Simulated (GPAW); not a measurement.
# Polarising 1T-TaSSe monolayer with a field along the normal

The dipole of the cell at several fields, atoms fixed. What does the strongest field give, and what length does the slope stand for?

How it was computed: GPAW 26.7.0, plane waves (400 eV), PAW setups, PBE, 9×9 mesh, a dipole layer in the vacuum; geometry relaxed without an applied field with GPAW. The cell's area is 10.26 Å², and e/ε0 = 180.95 V Å.

What came out, but for one run:

```
field (V/Å)  dipole (e Å)
       −0.2       −0.0805
       −0.1       −0.0510
      −0.05       −0.0362
       0.05       −0.0067
        0.1        0.0081
        0.2        0.0377
        0.3             ?
```

**Question.** What is the dipole at 0.3 V/Å?

**Working.** A line through the 6 points has the slope α = 0.295 e Å per V/Å and the intercept p₀ = −0.0214 e Å (r.m.s. residual 2.7e−05). At 0.3 V/Å it gives p = −0.0214 + 0.295 × 0.3 = 0.0672 e Å; the run gives 0.0673 e Å, so the response stays linear to 0.1 % of the induced part. Dividing by ε0 and the area: α/(ε0 A) = 0.295 × 180.95 / 10.26 = 5.21 Å, against 3.19 Å between the outer nuclei.

Caveats: This is the electronic response alone; ions that move would add to it in polar layers. No run was spin-polarised, so magnetic states weren't tested. Spin-orbit coupling is left out, which matters for the heavier atoms here. Layers with unlike faces were relaxed with their cell in a fully periodic cell without the dipole layer, so their atoms felt a small spurious field.

Wall times in the study that this comes from, which may hold more runs than are used here (GPAW, PBE, TaSeS, 3 atoms, k-mesh 9×9), all on 1 thread of Arm Neoverse V1, shared host:

| run | cutoff | runs | wall time |
| --- | --- | --- | --- |
| relaxation | 600 eV | 1 | 4.1 min |
| whole script | 400 eV | 8 | 18 to 62 s each |

[Logs are printed without paths, hosts, clocks, repeated set-up lines and the standing remarks that a program may print on its own settings, such as how far it seeks lower states.]
